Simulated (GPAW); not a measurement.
**Ballistic transport through an In chain with a Zn atom on top of one atom, from relaxation to T(E)**

How well does an In chain with a Zn atom on top of one atom conduct once its atoms have relaxed, and how much do cheaper levels lose?

Main program and level: GPAW 26.7.0; GPAW LCAO, PAW setups; relaxation of the junction within the symmetry of its start, lead ends held, in the first sound run; inputs show where later runs differ.

Report form: the programs' logs are mostly left out.

## 1. The structure

The cell holds 14 atoms: 13 In and 1 Zn. Cell: a = 9.000 Å, b = 9.000 Å, c = 38.350 Å, α = 90.0°, β = 90.0°, γ = 90.0°. Regions: left lead, 6 atoms (6 In); channel, 2 atoms (1 In and 1 Zn); right lead, 6 atoms (6 In). Vacuum lies along a and b. The structure is stacked along c, and the current runs across the ab planes.

Structure file:

```cif
data_structure
_symmetry_space_group_name_H-M 'P 1'
_symmetry_Int_Tables_number 1
_cell_length_a 9.0000
_cell_length_b 9.0000
_cell_length_c 38.3500
_cell_angle_alpha 90.000
_cell_angle_beta 90.000
_cell_angle_gamma 90.000
_cell_volume 3106.35
loop_
_atom_site_label
_atom_site_type_symbol
_atom_site_fract_x
_atom_site_fract_y
_atom_site_fract_z
_atom_site_occupancy
In1 In 0.50000 0.50000 0.03846 1
In2 In 0.50000 0.50000 0.11538 1
In3 In 0.50000 0.50000 0.19231 1
In4 In 0.50000 0.50000 0.26923 1
In5 In 0.50000 0.50000 0.34615 1
In6 In 0.50000 0.50000 0.42308 1
In7 In 0.50000 0.50000 0.50000 1
Zn8 Zn 0.79592 0.50000 0.50000 1
In9 In 0.50000 0.50000 0.57692 1
In10 In 0.50000 0.50000 0.65385 1
In11 In 0.50000 0.50000 0.73077 1
In12 In 0.50000 0.50000 0.80769 1
In13 In 0.50000 0.50000 0.88462 1
In14 In 0.50000 0.50000 0.96154 1
```

## 2. Relaxation

Transmission follows bond lengths closely, so the atoms between the held lead ends are relaxed first, within whatever symmetry the start has.

The input, run.py:

```python
import json
from ase import Atoms
from ase.constraints import FixAtoms
from ase.optimize import BFGS
from gpaw import GPAW, FermiDirac

device = Atoms(
    ['In', 'In', 'In', 'In', 'In', 'In', 'In', 'Zn', 'In', 'In', 'In', 'In', 'In', 'In'],
    positions=[
        [4.50000, 4.50000, 1.47500],
        [4.50000, 4.50000, 4.42500],
        [4.50000, 4.50000, 7.37500],
        [4.50000, 4.50000, 10.32500],
        [4.50000, 4.50000, 13.27500],
        [4.50000, 4.50000, 16.22500],
        [4.50000, 4.50000, 19.17500],
        [7.16330, 4.50000, 19.17500],
        [4.50000, 4.50000, 22.12500],
        [4.50000, 4.50000, 25.07500],
        [4.50000, 4.50000, 28.02500],
        [4.50000, 4.50000, 30.97500],
        [4.50000, 4.50000, 33.92500],
        [4.50000, 4.50000, 36.87500]],
    cell=[[9.0, 0.0, 0.0], [0.0, 9.0, 0.0], [0.0, 0.0, 38.35]],
    pbc=True)

device.set_constraint(FixAtoms([0, 1, 2, 3, 4, 9, 10, 11, 12, 13]))
device.calc = GPAW(mode='lcao', basis='dzp', xc='PBE', h=0.18,
                   kpts={'size': (1, 1, 2), 'gamma': True},
                   symmetry={'tolerance': 1e-3, 'extra_ids': [1, 1, 1, 1, 1, 0, 0, 0, 0, 1, 1, 1, 1, 1]},
                   occupations=FermiDirac(0.1), maxiter=250,
                   mixer=dict(beta=0.1, nmaxold=8, weight=100.0),
                   convergence=dict(density=0.0001), txt='relax.txt')
path = []
opt = BFGS(device, maxstep=0.15)
opt.attach(lambda: path.append((device.get_potential_energy(), device.positions.tolist(), device.get_forces().tolist())))
relaxed = bool(opt.run(fmax=0.05, steps=50))
json.dump(dict(relaxed=relaxed, path=path, positions=device.positions.tolist(), moments=device.get_magnetic_moments().tolist(),
               forces=device.get_forces(apply_constraint=False).tolist()), open('result.json', 'w'))
```

Launch:

```bash
$ OMP_NUM_THREADS=1 OPENBLAS_NUM_THREADS=1 python run.py
```

Run time: 19 min. Hardware: 1 thread of Arm Neoverse V1, shared host; peak memory 1.7 GiB.

The steps of the relaxation:

```
step  energy less that of the first step (eV)  largest force (eV/Å)
   1                                   0.0000                0.2211
   2                                  -0.0009                0.2269
   3                                   0.0090                0.2924
   4                                  -0.0067                0.1870
   5                                  -0.0096                0.0854
   6                                  -0.0100                0.1011
   7                                  -0.0110                0.1362
   8                                  -0.0217                0.1782
   9                                  -0.0541                0.2061
  10                                  -0.1774                0.2570
  11                                  -0.3080                0.2561
  12                                  -0.3903                0.2126
  13                                  -0.4042                0.2523
  14                                  -0.4098                0.1883
  15                                  -0.4146                0.1414
  16                                  -0.4179                0.1287
  17                                  -0.4201                0.1267
  18                                  -0.4215                0.1084
  19                                  -0.4224                0.0791
  20                                  -0.4241                0.0574
  21                                  -0.4242                0.0354
```

The atoms that moved most (Å):

```
atom      dx     dy      dz  length
 In7  -0.696  0.000   0.000   0.696
 In6   0.653  0.000   0.169   0.674
 In9   0.653  0.000  -0.169   0.674
 Zn8  -0.662  0.000   0.000   0.662
```

The relaxation lowered the energy of the cell by 0.424 eV (energies extrapolated to zero smearing; the optimiser's log prints free energies). The largest force left on a free atom is 0.035 eV/Å.

## 3. Double-zeta polarised basis

The script solves lead and junction separately, takes H and S in the orbital basis, and joins semi-infinite leads through their self-energies; the dzp basis is the working standard.

This step: GPAW LCAO, PAW setups; Landauer transmission from Green's functions with principal layers (ASE), zero bias (GPAW 26.7.0).

The input, run.py:

```python
import json
import numpy as np
from ase import Atoms
from ase.transport.calculators import TransportCalculator
from gpaw import GPAW, FermiDirac
from gpaw.lcao.tools import get_lcao_hamiltonian
from scipy.linalg import eigh

# The junction with lead layers at both ends, along the third cell vector
device = Atoms(
    ['In', 'In', 'In', 'In', 'In', 'In', 'In', 'Zn', 'In', 'In', 'In', 'In', 'In', 'In'],
    positions=[
        [4.50000, 4.50000, 1.47500],
        [4.50000, 4.50000, 4.42500],
        [4.50000, 4.50000, 7.37500],
        [4.50000, 4.50000, 10.32500],
        [4.50000, 4.50000, 13.27500],
        [5.15285, 4.50000, 16.39436],
        [3.80433, 4.50000, 19.17500],
        [6.50107, 4.50000, 19.17500],
        [5.15285, 4.50000, 21.95564],
        [4.50000, 4.50000, 25.07500],
        [4.50000, 4.50000, 28.02500],
        [4.50000, 4.50000, 30.97500],
        [4.50000, 4.50000, 33.92500],
        [4.50000, 4.50000, 36.87500]],
    cell=[[9.0, 0.0, 0.0], [0.0, 9.0, 0.0], [0.0, 0.0, 38.35]],
    pbc=True)

# One principal layer of the lead: the first 3 atoms of the device
lead = Atoms(
    ['In', 'In', 'In'],
    positions=[
        [4.50000, 4.50000, 1.47500],
        [4.50000, 4.50000, 4.42500],
        [4.50000, 4.50000, 7.37500]],
    cell=[[9.0, 0.0, 0.0], [0.0, 9.0, 0.0], [0.0, 0.0, 8.85]],
    pbc=True)

settings = dict(mode='lcao', basis='dzp', xc='PBE', h=0.2,
                occupations=FermiDirac(0.1), maxiter=250,
                mixer=dict(beta=0.1, nmaxold=8, weight=100.0),
                convergence=dict(density=0.0001))
energies = np.arange(-2, 2 + 1e-9, 0.025)
eta = 0.0001
n1, n2 = 1, 1
# k and -k transmit alike, so half of the mesh across the current serves
mesh = [(i, j) for i in range(n1) for j in range(n2) if (i, j) <= (-i % n1, -j % n2)]
weights = np.array([1 if (i, j) == (-i % n1, -j % n2) else 2 for i, j in mesh]) / (n1 * n2)

# [... helper functions left out ...]
fermi_lead = ground_state(lead, (1, 1, 13), 'lead.txt')
fermi_device = ground_state(device, (1, 1, 2), 'device.txt')
# [... loop over the mesh left out, but for ...]
        # Shift the lead onto the potential of the device's first layer
        shift = ((H[:, 0, 0] - H0[:, 0, 0]) / S0[0, 0]).real.mean()
# [...]
kT = 8.617333e-5 * 300
bias = [0.1, 0.2, 0.5, 1.0, 1.5, 2.0]
# [... integrals and printing left out ...]
```

Wall time 85 s (1 thread); peak memory 1.3 GiB.

This step gave:

* conductance: 1.930 G₀
* largest coupling past the next principal layer: 1.88e-6 eV
* largest misfit of the first principal layer: 0.03062 eV
* shift that aligns the lead: -0.008720 eV
* basis functions of the junction: 320
* basis functions of a principal layer: 69
* transmission at the Fermi level (one spin): 1.959
* open channels of the lead at the Fermi level (one spin): 3

One spin. The transmission, zone mean by energy, zero at the Fermi level:

```
energy (eV)  transmission, zone mean
     -2.000                    0.523
     -1.900                   2.7e-8
     -1.800                   4.1e-9
     -1.700                   2.0e-9
     -1.600                   1.8e-9
     -1.500                   3.0e-9
     -1.400                   1.1e-8
     -1.300                   4.7e-7
     -1.200                    0.672
     -1.100                    0.780
     -1.000                    0.822
     -0.900                    0.849
     -0.800                    0.871
     -0.700                    0.892
     -0.600                    0.913
     -0.500                    0.937
     -0.400                    0.965
     -0.300                    0.995
     -0.200                    0.791
     -0.100                     1.66
      0.000                     1.96
      0.100                     1.99
      0.200                     1.99
      0.300                     1.97
      0.400                     1.95
      0.500                     1.80
      0.600                     1.38
      0.700                     1.71
      0.800                     1.99
      0.900                     2.17
      1.000                     2.31
      1.100                     2.42
      1.200                     2.49
      1.300                     2.54
      1.400                     2.58
      1.500                     2.62
      1.600                     2.65
      1.700                     2.69
      1.800                     2.73
      1.900                     2.77
      2.000                     2.80
```

Crossings of the lead's bands, unfolded to its shortest repeat. The open channels, zone mean by energy, zero at the Fermi level:

energy (eV), open channels, zone mean and a bar:
```
   -2.000       1.00 ##########
   -1.900       0.00 
   -1.800       0.00 
   -1.700       0.00 
   -1.600       0.00 
   -1.500       0.00 
   -1.400       0.00 
   -1.300       0.00 
   -1.200       1.00 ##########
   -1.100       1.00 ##########
   -1.000       1.00 ##########
   -0.900       1.00 ##########
   -0.800       1.00 ##########
   -0.700       1.00 ##########
   -0.600       1.00 ##########
   -0.500       1.00 ##########
   -0.400       1.00 ##########
   -0.300       1.00 ##########
   -0.200       1.00 ##########
   -0.100       3.00 ##############################
    0.000       3.00 ##############################
    0.100       3.00 ##############################
    0.200       3.00 ##############################
    0.300       3.00 ##############################
    0.400       3.00 ##############################
    0.500       3.00 ##############################
    0.600       3.00 ##############################
    0.700       3.00 ##############################
    0.800       3.00 ##############################
    0.900       3.00 ##############################
    1.000       3.00 ##############################
    1.100       3.00 ##############################
    1.200       3.00 ##############################
    1.300       3.00 ##############################
    1.400       3.00 ##############################
    1.500       3.00 ##############################
    1.600       3.00 ##############################
    1.700       3.00 ##############################
    1.800       3.00 ##############################
    1.900       3.00 ##############################
    2.000       3.00 ##############################
```

Not self-consistent under bias; the bias window is split evenly. Current through one cell, from the zero-bias transmission against bias:

```
bias (V)  current through one cell, from the zero-bias transmission (μA)
   0.100                                                            14.9
   0.200                                                            29.2
   0.500                                                            65.9
   1.000                                                             122
   1.500                                                             171
   2.000                                                             228
```

The transmission of the three most open eigenchannels by energy, zero at the Fermi level:

```
energy (eV)  channel 1  channel 2  channel 3
     -2.000      0.523          0          0
     -1.900     2.7e-8          0          0
     -1.800     4.1e-9          0          0
     -1.700     2.0e-9          0          0
     -1.600     1.8e-9          0          0
     -1.500     3.0e-9          0          0
     -1.400     1.1e-8          0          0
     -1.300     4.7e-7          0          0
     -1.200      0.672          0          0
     -1.100      0.780          0          0
     -1.000      0.822          0          0
     -0.900      0.849          0          0
     -0.800      0.871          0          0
     -0.700      0.892          0          0
     -0.600      0.913          0          0
     -0.500      0.937          0          0
     -0.400      0.965          0          0
     -0.300      0.995          0          0
     -0.200      0.791     6.3e-7     3.1e-8
     -0.100      0.712      0.585      0.368
      0.000      0.827      0.628      0.505
      0.100      0.840      0.615      0.540
      0.200      0.811      0.710      0.467
      0.300      0.771      0.767      0.435
      0.400      0.759      0.744      0.444
      0.500      0.749      0.579      0.475
      0.600      0.819      0.533     0.0265
      0.700      0.908      0.615      0.184
      0.800      0.946      0.714      0.333
      0.900      0.958      0.815      0.402
      1.000      0.962      0.900      0.451
      1.100      0.962      0.958      0.496
      1.200      0.989      0.961      0.541
      1.300      0.998      0.959      0.587
      1.400      0.993      0.958      0.635
      1.500      0.978      0.957      0.684
      1.600      0.959      0.957      0.736
      1.700      0.959      0.940      0.788
      1.800      0.965      0.924      0.836
      1.900      0.977      0.918      0.872
      2.000      0.992      0.918      0.892
```

Couplings past the next layer reach 1.9e-6 eV, small enough to drop; the matrix elements of the cell's first layer differ from the bulk lead's by up to 0.031 eV. That layer keeps its own values in the calculation, and only beyond it is the lead taken as perfect. The Fermi levels of lead and junction count from different zeros of potential, one for each periodic cell; with both set to zero, the small remaining shift is what aligns them. By hand: G = 1.930 × 77.48 μS = 150 μS, a resistance of 6.69 kΩ; at 0.1 V a linear junction would pass 15.0 μA, and the integral over the bias window gives 14.9 μA.

## 4. Single-zeta polarised basis

One radial function a shell plus polarisation makes the matrices smaller; the question is what that costs.

run.py: that of step 3 with these lines changed.

```diff
@@ -39,3 +39,3 @@
 
-settings = dict(mode='lcao', basis='dzp', xc='PBE', h=0.2,
+settings = dict(mode='lcao', basis='szp(dzp)', xc='PBE', h=0.2,
                 occupations=FermiDirac(0.1), maxiter=250,
```

Elapsed: 64 s, on 1 thread; peak memory 1.3 GiB.

Numbers from this step:

| Item | Value |
| --- | --- |
| conductance | 1.929 G₀ |
| largest coupling past the next principal layer | 1.86e-6 eV |
| largest misfit of the first principal layer | 0.02899 eV |
| shift that aligns the lead | -0.007571 eV |
| basis functions of the junction | 194 |
| basis functions of a principal layer | 42 |

One spin. Transmission, zone mean against energy, zero at the Fermi level:

```
energy (eV)  transmission, zone mean
     -2.000                   1.2e-8
     -1.900                   2.1e-9
     -1.800                  9.2e-10
     -1.700                  6.9e-10
     -1.600                  7.8e-10
     -1.500                   1.3e-9
     -1.400                   4.1e-9
     -1.300                   4.5e-8
     -1.200                    0.575
     -1.100                    0.785
     -1.000                    0.841
     -0.900                    0.871
     -0.800                    0.893
     -0.700                    0.913
     -0.600                    0.932
     -0.500                    0.953
     -0.400                    0.976
     -0.300                    0.997
     -0.275                    0.999
     -0.200                    0.826
     -0.100                     1.65
      0.000                     1.96
      0.100                     2.00
      0.200                     1.99
      0.300                     1.97
      0.400                     1.96
      0.500                     1.91
      0.600                     1.69
      0.700                     1.42
      0.800                     1.86
      0.900                     2.12
      1.000                     2.28
      1.100                     2.40
      1.200                     2.48
      1.300                     2.54
      1.400                     2.59
      1.500                     2.62
      1.600                     2.66
      1.700                     2.69
      1.800                     2.73
      1.900                     2.77
      2.000                     2.80
```

Crossings of the lead's bands, unfolded to its shortest repeat. Table of open channels, zone mean by energy, zero at the Fermi level:

```
energy (eV)  open channels, zone mean
     -1.300                         0
     -1.200                         1
     -1.100                         1
     -1.000                         1
     -0.900                         1
     -0.800                         1
     -0.700                         1
     -0.600                         1
     -0.500                         1
     -0.400                         1
     -0.300                         1
     -0.200                         1
     -0.100                         3
      0.000                         3
      0.100                         3
      0.200                         3
      0.300                         3
      0.400                         3
      0.500                         3
      0.600                         3
      0.700                         3
      0.800                         3
      0.900                         3
      1.000                         3
      1.100                         3
      1.200                         3
      1.300                         3
      1.400                         3
      1.500                         3
      1.600                         3
      1.700                         3
      1.800                         3
      1.900                         3
      2.000                         3
```

Not self-consistent under bias; the bias window is split evenly. Current through one cell, from the zero-bias transmission against bias:

```
bias (V)  current through one cell, from the zero-bias transmission (μA)
   0.100                                                            14.9
   0.200                                                            29.1
   0.500                                                            65.3
   1.000                                                             122
   1.500                                                             172
   2.000                                                             228
```

Table of transmission of the three most open eigenchannels by energy, zero at the Fermi level:

```
energy (eV)  channel 1  channel 2  channel 3
     -1.300     4.5e-8          0          0
     -1.200      0.575          0          0
     -1.100      0.785          0          0
     -1.000      0.841          0          0
     -0.900      0.871          0          0
     -0.800      0.893          0          0
     -0.700      0.913          0          0
     -0.600      0.932          0          0
     -0.500      0.953          0          0
     -0.400      0.976          0          0
     -0.300      0.997          0          0
     -0.200      0.826     9.2e-8     9.6e-9
     -0.100      0.698      0.574      0.380
      0.000      0.816      0.615      0.529
      0.100      0.827      0.646      0.528
      0.200      0.792      0.746      0.454
      0.300      0.810      0.741      0.420
      0.400      0.830      0.698      0.428
      0.500      0.775      0.677      0.460
      0.600      0.706      0.521      0.461
      0.700      0.809      0.606    0.00849
      0.800      0.902      0.707      0.249
      0.900      0.938      0.809      0.368
      1.000      0.951      0.896      0.435
      1.100      0.956      0.955      0.488
      1.200      0.988      0.957      0.537
      1.300      0.998      0.957      0.586
      1.400      0.993      0.957      0.636
      1.500      0.977      0.957      0.688
      1.600      0.958      0.958      0.741
      1.700      0.961      0.938      0.794
      1.800      0.969      0.921      0.842
      1.900      0.981      0.913      0.877
      2.000      0.995      0.911      0.898
```

The conductance equals that of the dzp run to 0.2 %.

(Part 1 of 2 ends here.)

[Logs are printed without paths, hosts, clocks, repeated set-up lines and the standing remarks that a program may print on its own settings, such as how far it seeks lower states.]

[Hosts, paths, dates, database ids (printed as entryN), source tags and the programs' standing remarks are cut or masked in the printed files.]
